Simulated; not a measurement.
# Photoemission of amorphous Si3N4, part 5 of 6

Aim: make a small model of amorphous Si3N4 and see how disorder spreads its core levels and valence spectrum.

DFT, PBEsol, plane-wave PAW, default files, scalar-relativistic.

So far. Step 4 (Dynamics at 300 K): Beyond half the shortest lattice vector, 3.9 Å, g(r) counts periodic images.

### 6. Valence states

The base run gives the projected DOS, from which the spectra are built.

Contents of input.yaml:

```yaml
crystal:
  lattice:
    - [7.8404173681, 0.0, 0.0]
    - [0.0, 7.8404173681, 0.0]
    - [0.0, 0.0, 7.8404173681]
  atoms:
    - { symbol: Si, position: [0.6482622256, 0.8738721128, 0.8234369325] }
    - { symbol: Si, position: [0.2273005847, 0.4317103022, 0.9161909713] }
    - { symbol: Si, position: [0.2522261072, 0.8224765385, 0.7493568878] }
    - { symbol: Si, position: [0.5344354886, 0.1528698225, 0.1386735639] }
    - { symbol: Si, position: [0.313990655, 0.5351156846, 0.5408113541] }
    - { symbol: Si, position: [0.4286938101, 0.5837026237, 0.1910654586] }
    - { symbol: Si, position: [0.1230844695, 0.5316984869, 0.2523469855] }
    - { symbol: Si, position: [0.7054439776, 0.6830819578, 0.4675610464] }
    - { symbol: Si, position: [0.5993711323, 0.0508224305, 0.4581025303] }
    - { symbol: Si, position: [0.1879744917, 1.1744159176, 0.4241793663] }
    - { symbol: Si, position: [0.866325596, 0.9284546952, 0.1910199475] }
    - { symbol: Si, position: [0.3780480234, 0.217369909, 0.7746322935] }
    - { symbol: Si, position: [0.9357362673, 0.1089144721, 0.8538538127] }
    - { symbol: Si, position: [0.2617415593, -0.0650668159, 0.2065351703] }
    - { symbol: Si, position: [0.6074972604, 0.3635596252, 0.4687026774] }
    - { symbol: Si, position: [0.839514126, 0.3793082442, 0.7410040142] }
    - { symbol: Si, position: [0.5402648621, 0.6176597999, -0.0732110969] }
    - { symbol: Si, position: [0.793535819, 0.4055103014, 0.1088244908] }
    - { symbol: "N", position: [0.6644466938, 0.871235742, 0.5926929788] }
    - { symbol: "N", position: [-0.1662564768, 0.7194406749, 0.2809224518] }
    - { symbol: "N", position: [0.4277982975, -0.0280088085, 0.8503289937] }
    - { symbol: "N", position: [0.2147367498, 0.7241861968, 0.5668425401] }
    - { symbol: "N", position: [0.2093758849, 1.1161072329, 0.6429916096] }
    - { symbol: "N", position: [0.0658520971, 1.0296430701, 0.2654166167] }
    - { symbol: "N", position: [0.1590326006, 0.403620803, 0.4332844727] }
    - { symbol: "N", position: [0.2467874677, 0.7190709687, 0.2157478381] }
    - { symbol: "N", position: [0.6317152616, 0.3372861102, 0.23896199] }
    - { symbol: "N", position: [0.8259457904, 0.9414179772, 0.9548742407] }
    - { symbol: "N", position: [0.3265060988, 0.6291175408, -0.1415857636] }
    - { symbol: "N", position: [0.6633491517, 0.4134761118, -0.0921505269] }
    - { symbol: "N", position: [0.5677276689, 0.2498807576, -0.0734500445] }
    - { symbol: "N", position: [0.5061773136, 0.5860540313, 0.4037873576] }
    - { symbol: "N", position: [0.0041080432, 0.4355374638, -0.1150536526] }
    - { symbol: "N", position: [-0.0919016619, 0.5691926235, 0.2036545213] }
    - { symbol: "N", position: [0.2763266133, 0.4180766287, 0.1312165721] }
    - { symbol: "N", position: [0.1067916328, 1.0079776493, 0.7535419152] }
    - { symbol: "N", position: [0.3844115844, 0.0838203939, 0.3387860412] }
    - { symbol: "N", position: [0.4410735603, 0.3646238259, 0.6162722629] }
    - { symbol: "N", position: [-0.0423711637, 0.2876305997, 0.0054013879] }
    - { symbol: "N", position: [0.6823706445, 0.0152115801, 0.2581462581] }
    - { symbol: "N", position: [0.3994450535, -0.0021468852, 0.036451242] }
    - { symbol: "N", position: [0.7749821474, 0.4909389659, 0.5628625474] }
kpoints:
  mp_grid: { grid: [2, 2, 2] }
scf:
  occupations: { method: fermi_dirac, width: 0.03 }
  n_extra_bands: 29
hamiltonian:
  xc: pbesol
  pseudopotentials: { kind: paw }
output:
  forces: true
  efg: { contact_densities: true }
  dos:
    projected:
      site_lists:
        Si: [0, 1, 2, 3, 4, 5, 6, 7, 8, 9, 10, 11, 12, 13, 14, 15, 16, 17]
        "N": [18, 19, 20, 21, 22, 23, 24, 25, 26, 27, 28, 29, 30, 31, 32, 33, 34, 35, 36, 37, 38, 39, 40, 41]
    de: 0.05
    e_range: [-30, 12]
    method: { smearing: { sigma: 0.15, scheme: gaussian } }
```

Command:

```
dft run input.yaml --threads 8 --pin off --max-ram 40960MiB --backend cuda --events-out ev --progress --plain --runs-dir out
```

Numbers of over 12 decimals in the logs are rounded to 6 here.

The program printed:

```text
[...]
Crystal: 42 atoms, lattice volume = 481.967 Å³
Basis set: ecut = 420 eV, 9435 PW (Γ), exchange–correlation on 108×108×108 points (8 copies of the dense FFT grid, shifted against one another)
Bands: 125, of which v1, the nominal top of the filled ones, is band 96 counted from 1 (95 counted from 0)
Symmetry: 1 space group operations
[...]
k-points: 8
[...]
SCF iter   1: F=—  HF=-20288.078478 eV  |F-HF|=—  |Δ(HF+E_count)|=         —  Δρ=1.19e-2  dr2=7.11e-1  ethr=1.77e-3  ⟨swp⟩=7.8  Hψ=5072  notcnv=0  defer=83
[...]
SCF iter   6: F=—  HF=-20287.886084 eV  |F-HF|=—  |Δ(HF+E_count)|=   9.44e-5  Δρ=7.66e-5  dr2=4.28e-5  ethr=1.57e-7  ⟨swp⟩=2.0  Hψ=1441  notcnv=0  defer=173
[...]
SCF iter   8: F=—  HF=-20287.886384 eV  |F-HF|=—  |Δ(HF+E_count)|=   1.70e-6  Δρ=1.29e-5  dr2=1.16e-6  ethr=7.82e-9  ⟨swp⟩=2.0  Hψ=1525  notcnv=0  defer=173
[...]
SCF iter  10: F=-20287.886385 eV  HF=-20287.886385 eV  |F-HF|=1.07e-8  |Δ(HF+E_count)|=   1.16e-8  Δρ=3.18e-6  dr2=6.04e-8  ethr=5.21e-11  ⟨swp⟩=14.2  Hψ=6317  notcnv=0
SCF 1 converged in 10 iterations: F = -20287.886385 eV  dr2 = 6.04e-8
[...]
SCF converged after 10 iterations
Free energy (F): -20287.886385 eV
[...]
Internal energy: -20287.886385 eV  (E = F + TS)
E sigma→0 (E₀):  -20287.886385 eV
Fermi energy:    8.727739 eV
[...]
```

Wall time 3.2 s (1 × NVIDIA GB200 with 8 threads of Arm Neoverse V2, shared host); peak memory 1.3 GiB.

A gap read on the k-mesh alone can miss the band edges.

Numbers from this step:

| Item | Value |
| --- | --- |
| gap on the k-mesh | 1.781 eV |
| zero of energy | valence-band maximum |
| share of occupied states in no projected shell | 0.0128 of the occupied states in the window |

The DOS has structure finer than the step of the table below, so its rows give means over 1 eV, whole bins alone (the curve runs from -22.0 to 5.42 eV). Peaks (eV: height): total -6.2: 17.5, -5.1: 19.6, -1.6: 19.1, 5.3: 19.6; N 2p -5.1: 14.0, -4.5: 12.2, -2.9: 13.0, -1.6: 15.3; Si 3p -6.2: 3.88, -5.1: 3.85, 2.7: 6.08, 5.3: 7.74; Si 3s -10.0: 3.09, -9.2: 2.87, -8.8: 2.65, 4.1: 2.53; N 2s -19.3: 5.88, -16.1: 6.30, -15.1: 7.09, -13.6: 6.30.

Table of DOS by E, zero at the valence-band maximum; means over each step; values in states/eV/cell:

```
E (eV)    total     N 2p    Si 3p    Si 3s    N 2s
   -21   5.3e-5        0        0   1.0e-5  3.1e-5
   -20     2.71    0.254    0.429    0.424    1.59
   -19     7.02    0.726     1.16    0.575    4.52
   -18     2.87    0.175    0.588    0.633    1.46
   -17     6.03    0.313     1.33     1.23    3.11
   -16     9.60    0.344     2.34     1.18    5.67
   -15     7.59    0.230     1.85    0.507    4.95
   -14     6.99     1.00     1.24    0.720    3.98
   -13     5.17    0.839    0.858    0.428    3.01
   -12   0.0204  0.00350  0.00354  0.00154  0.0116
   -11    0.564    0.305   0.0510    0.181  0.0224
   -10     8.69     4.74    0.905     2.51   0.477
    -9     11.3     6.63     1.50     2.40   0.684
    -8     10.4     6.41     1.93     1.36   0.633
    -7     14.6     9.55     3.26    0.998   0.693
    -6     16.5     11.3     3.62    0.760   0.649
    -5     15.7     11.2     3.18    0.549   0.560
    -4     15.9     11.4     3.19    0.520   0.548
    -3     16.0     11.9     2.79    0.456   0.491
    -2     15.9     12.4     2.04    0.479   0.458
    -1     14.3     11.0     1.84    0.541   0.370
     0     4.20     3.28    0.492    0.171   0.110
     1  0.00275   3.3e-4  0.00102   6.9e-4  5.1e-4
     2     5.34    0.824     2.37    0.801   0.856
     3     12.4     2.29     5.43     1.64    1.63
     4     15.3     3.17     5.94     2.19    1.86
```

Sums over each group's atoms; a table of it gives point samples, which can step over narrow peaks. Table of DOS of the group by E, zero at the valence-band maximum; values in states/eV:

```csv
E (eV),N: N 2p,Si: Si 3p,Si: Si 3s,N: N 2s
-21,0,0,0,0
-20,0.461,0.758,0.803,2.76
-19,0.770,1.25,0.506,4.57
-18,0.235,0.896,1.04,2.10
-17,0.181,0.740,0.710,1.74
-16,0.346,2.52,1.18,5.96
-15,0.300,2.28,0.678,6.22
-14,1.12,1.49,1.02,4.86
-13,0.824,0.836,0.436,2.95
-12,0,0,0,0
-11,0.00190,3.5e-4,0.00113,1.4e-4
-10,5.26,1.00,2.91,0.550
-9,6.69,1.45,2.44,0.709
-8,5.56,1.66,1.22,0.536
-7,10.4,3.51,1.10,0.774
-6,11.8,3.70,0.781,0.676
-5,12.7,3.48,0.620,0.655
-4,11.7,3.33,0.531,0.547
-3,12.5,2.95,0.474,0.501
-2,11.3,1.90,0.454,0.431
-1,10.9,1.91,0.565,0.354
0,3.34,0.456,0.155,0.106
1,0,0,0,0
2,0.790,2.28,0.938,0.973
3,2.16,4.95,1.59,1.51
4,3.29,6.07,2.35,2.00
5,3.37,6.38,2.18,1.46
```

Simulated valence spectra by photon energy, shown to 13 eV, since a deeper line would dwarf them at some energies; the 100 % can be that line's tail at the edge; this run's widths, added to any smearing of the DOS itself: Gaussian 0.3 eV, Lorentzian 0.1 eV. Intensity against binding energy, zero at the valence-band maximum; values in % of the maximum within 13 eV:

| binding energy (eV) | 21.2 eV | 150 eV | 1486.7 eV | 5414.7 eV |
| --- | --- | --- | --- | --- |
| -1 | 1.02 | 1.08 | 0.716 | 0.478 |
| 0 | 25.2 | 25.3 | 14.7 | 9.47 |
| 1 | 78.0 | 79.4 | 47.2 | 30.5 |
| 2 | 84.1 | 85.7 | 49.1 | 30.1 |
| 3 | 88.0 | 92.8 | 55.3 | 32.9 |
| 4 | 83.4 | 91.2 | 58.8 | 36.0 |
| 5 | 88.0 | 96.9 | 64.5 | 40.4 |
| 6 | 84.4 | 96.3 | 71.1 | 47.4 |
| 7 | 73.0 | 87.9 | 77.3 | 57.1 |
| 8 | 44.0 | 56.8 | 66.5 | 57.3 |
| 9 | 49.1 | 66.5 | 98.8 | 94.7 |
| 10 | 37.1 | 53.6 | 97.0 | 99.2 |
| 11 | 1.69 | 2.82 | 4.89 | 4.67 |
| 12 | - | 2.14 | 3.95 | 3.15 |

Maxima picked by a test of local sharpness, so broad peaks and shoulders can be missing; peaks within 0.45 eV of a curve's cut are left out. Valence peaks, by row, the first 40 of 49 rows:

| photon energy (eV) | binding energy (eV) | height (% of the maximum within 13 eV) | main shell | its share (%) |
| --- | --- | --- | --- | --- |
| 21.2 | 8.753 | 51.23 | N 2p | 97.5 |
| 21.2 | 6.803 | 76.03 | N 2p | 98.01 |
| 21.2 | 6.003 | 84.51 | N 2p | 98.24 |
| 21.2 | 5.053 | 89.8 | N 2p | 98.48 |
| 21.2 | 3.903 | 83.75 | N 2p | 98.47 |
| 21.2 | 2.853 | 89.55 | N 2p | 98.83 |
| 21.2 | 1.553 | 100 | N 2p | 99.13 |
| 150 | 20 | 39.67 | N 2s | 79.83 |
| 150 | 19.25 | 76.54 | N 2s | 83.52 |
| 150 | 17.3 | 63.06 | N 2s | 75.17 |
| 150 | 16.1 | 94.71 | N 2s | 81.42 |
| 150 | 15.05 | 91.62 | N 2s | 85.31 |
| 150 | 13.7 | 91.24 | N 2s | 78.17 |
| 150 | 9.853 | 55.08 | N 2p | 56.98 |
| 150 | 8.753 | 68.84 | N 2p | 61.05 |
| 150 | 6.853 | 90.74 | N 2p | 69.04 |
| 150 | 6.053 | 96.48 | N 2p | 72.28 |
| 150 | 5.103 | 99.17 | N 2p | 74.98 |
| 150 | 3.903 | 91.83 | N 2p | 75.54 |
| 150 | 2.903 | 93.63 | N 2p | 79.35 |
| 150 | 1.553 | 100 | N 2p | 83.39 |
| 1487 | 20 | 88.34 | N 2s | 76.19 |
| 1487 | 19.25 | 161.1 | N 2s | 84.35 |
| 1487 | 18.05 | 89.82 | N 2s | 66.8 |
| 1487 | 17.3 | 147.1 | N 2s | 68.46 |
| 1487 | 16.15 | 208.8 | N 2s | 77.89 |
| 1487 | 15.1 | 193.9 | N 2s | 85.37 |
| 1487 | 13.7 | 184.3 | N 2s | 82.24 |
| 1487 | 9.953 | 98.16 | Si 3s | 72.48 |
| 1487 | 9.153 | 100 | Si 3s | 65.34 |
| 1487 | 8.853 | 98.72 | Si 3s | 62.74 |
| 1487 | 7.603 | 70.95 | Si 3s | 43.55 |
| 1487 | 6.953 | 77.97 | Si 3s | 35.95 |
| 1487 | 6.103 | 71.67 | Si 3s | 29.17 |
| 1487 | 5.103 | 66.61 | N 2s | 27.67 |
| 5415 | 20 | 71.14 | N 2s | 68.49 |
| 5415 | 19.25 | 123.1 | N 2s | 79.89 |
| 5415 | 18.05 | 75.8 | N 2s | 57.3 |
| 5415 | 17.3 | 122.2 | N 2s | 59.67 |
| 5415 | 16.15 | 164 | N 2s | 71.78 |

The intensity has structure finer than the step of the table below, so its rows give means over 1 eV, whole bins alone (the curve runs from -22.0 to 1.42 eV). Peaks (eV: height): Si K-beta -15.9: 59.6, -6.1: 100.0; Si K-beta, E along x -15.5: 53.4, -5.2: 98.8; Si K-beta, E along y -15.8: 63.4, -6.2: 105; Si K-beta, E along z -16.0: 63.2, -6.2: 98.7; Si L2,3 -16.4: 51.8, -13.8: 31.9, -9.8: 99.9.

Shapes are the site's partial DOS without matrix elements, which overweights lines from ligand s bands. The intensity by emission energy less the core level's binding energy, zero at the valence-band maximum; means over each step; 7 of 9 lines; values in % of the unpolarised maximum:

| emission energy less the core level's binding energy (eV) | Si K-beta | Si K-beta, E along x | Si K-beta, E along y | Si K-beta, E along z | Si L2,3 | N K | N K, E along x |
| --- | --- | --- | --- | --- | --- | --- | --- |
| -21 | 3.57 | 3.41 | 3.22 | 4.09 | 1.29 | 0.286 | 0.163 |
| -20 | 15.4 | 15.6 | 14.3 | 16.3 | 17.3 | 2.42 | 1.14 |
| -19 | 26.7 | 32.8 | 25.1 | 22.2 | 21.5 | 4.60 | 2.63 |
| -18 | 26.3 | 29.7 | 23.4 | 26.0 | 29.7 | 2.34 | 1.66 |
| -17 | 39.3 | 40.2 | 37.4 | 40.3 | 45.5 | 2.45 | 2.26 |
| -16 | 57.1 | 50.8 | 60.1 | 60.4 | 44.0 | 2.69 | 2.60 |
| -15 | 49.5 | 49.4 | 51.7 | 47.4 | 21.9 | 2.37 | 2.05 |
| -14 | 37.1 | 38.9 | 35.6 | 36.8 | 26.2 | 7.11 | 4.79 |
| -13 | 25.6 | 27.3 | 22.7 | 26.8 | 17.5 | 6.69 | 5.25 |
| -12 | 8.16 | 7.97 | 7.53 | 8.99 | 1.75 | 1.48 | 1.35 |
| -11 | 9.41 | 8.00 | 10.6 | 9.62 | 17.1 | 7.02 | 8.23 |
| -10 | 26.7 | 23.0 | 30.1 | 27.0 | 89.6 | 34.6 | 38.4 |
| -9 | 43.6 | 41.4 | 46.1 | 43.4 | 91.4 | 49.8 | 48.7 |
| -8 | 60.9 | 58.0 | 62.3 | 62.4 | 56.7 | 53.3 | 49.1 |
| -7 | 88.6 | 85.7 | 92.5 | 87.6 | 40.0 | 74.1 | 67.4 |
| -6 | 99.0 | 96.8 | 103 | 97.0 | 30.2 | 87.1 | 85.4 |
| -5 | 92.9 | 97.5 | 92.2 | 89.1 | 22.5 | 88.7 | 91.5 |
| -4 | 89.2 | 87.6 | 92.5 | 87.4 | 20.2 | 88.5 | 95.8 |
| -3 | 78.5 | 68.2 | 85.3 | 82.0 | 18.6 | 92.5 | 109 |
| -2 | 61.5 | 51.2 | 66.9 | 66.3 | 19.2 | 96.3 | 108 |
| -1 | 48.3 | 39.9 | 59.0 | 46.1 | 20.3 | 82.4 | 84.7 |
| 0 | 20.4 | 17.2 | 25.3 | 18.7 | 7.68 | 29.7 | 22.7 |

Sums over each group's atoms; left-over states aren't shared out by site. Site centres, by row:

```csv
group,element,shell,occupied states,centre of occupied part (eV),centre up to the window's top (eV)
Si,Si,3s,16.63,-10.4,-6.2
Si,Si,3p,34.58,-8.198,-3.753
N,N,2s,33.99,-14.4,-11.72
N,N,2p,104,-5.101,-4.318
```

Shapes are the site's partial DOS without matrix elements, which overweights lines from ligand s bands. Emission peaks, by row, the first 40 of 45 rows:

| line | energy (eV) | height (%) |
| --- | --- | --- |
| Si K-beta | -19.05 | 28.12 |
| Si K-beta | -15.85 | 59.64 |
| Si K-beta | -13.8 | 37.88 |
| Si K-beta | -6.103 | 100 |
| Si K-beta, E along x | -18.95 | 35.27 |
| Si K-beta, E along x | -15.45 | 53.43 |
| Si K-beta, E along x | -13.7 | 39.92 |
| Si K-beta, E along x | -5.203 | 98.83 |
| Si K-beta, E along y | -19.1 | 26.78 |
| Si K-beta, E along y | -15.8 | 63.4 |
| Si K-beta, E along y | -6.203 | 104.8 |
| Si K-beta, E along y | -3.653 | 95.55 |
| Si K-beta, E along z | -19.15 | 22.79 |
| Si K-beta, E along z | -15.95 | 63.27 |
| Si K-beta, E along z | -13.8 | 38.66 |
| Si K-beta, E along z | -6.153 | 98.7 |
| Si L2,3 | -19.35 | 24.21 |
| Si L2,3 | -16.35 | 51.89 |
| Si L2,3 | -13.75 | 31.87 |
| Si L2,3 | -9.803 | 100 |
| Si L2,3 | -3.803 | 20.7 |
| Si L2,3 | -1.203 | 21.61 |
| N K | -19.05 | 5.122 |
| N K | -13.6 | 9.848 |
| N K | -8.803 | 51.78 |
| N K | -5.103 | 89.65 |
| N K | -2.703 | 94.42 |
| N K | -1.603 | 100 |
| N K, E along x | -13.5 | 6.779 |
| N K, E along x | -8.753 | 50.85 |
| N K, E along x | -5.203 | 93.59 |
| N K, E along x | -3.003 | 111.5 |
| N K, E along x | -1.653 | 111.9 |
| N K, E along y | -19.1 | 7.14 |
| N K, E along y | -13.65 | 12.19 |
| N K, E along y | -8.803 | 53.18 |
| N K, E along y | -6.303 | 90.27 |
| N K, E along y | -5.153 | 86.56 |
| N K, E along y | -4.053 | 86.2 |
| N K, E along y | -1.503 | 92.59 |

Recipe: projected DOS times atomic cross section and asymmetry factor (unpolarised light, 54.7° from the beam), occupied states only, Fermi edge at 77 K, a Lorentzian width of 0.1 eV growing by 0 eV per eV of binding energy, and a resolution of 0.3 eV. Curves are cut 10 eV under the photon energy, above any shell that the free atom's threshold puts out of reach, or at the lower edge of the window: 11.2 eV at 21.2 eV, 22 eV at 150 eV, 22 eV at 1486.7 eV and 22 eV at 5414.7 eV. Matrix elements of the solid and inelastic losses aren't modelled, nor non-dipole terms, which matter above 3 keV.

How the area divides among the shells (%):

```
shell  21.2 eV  150 eV  1486.7 eV  5414.7 eV
 N 2s      0.0    35.1       56.9       53.4
 N 2p     98.4    48.6        8.4        2.2
Si 3s      0.4     5.9       25.8       40.3
Si 3p      1.2    10.3        8.9        4.2
```

The largest force component on a free atom is 0.017 eV/Å, so the atoms are at rest for these settings too.

[end of part 5 of 6]

[Logs are printed without paths, hosts, clocks, repeated set-up lines and the standing remarks that a program may print on its own settings, such as how far it seeks lower states.]

[Hosts, paths, dates, database ids (printed as entryN), source tags and the programs' standing remarks are cut or masked in the printed files.]

[Maps of the electrostatic potential energy from the program leave out the sawtooth potential of an applied field or a dipole correction, so their vacuum need not be flat; work functions include it.]
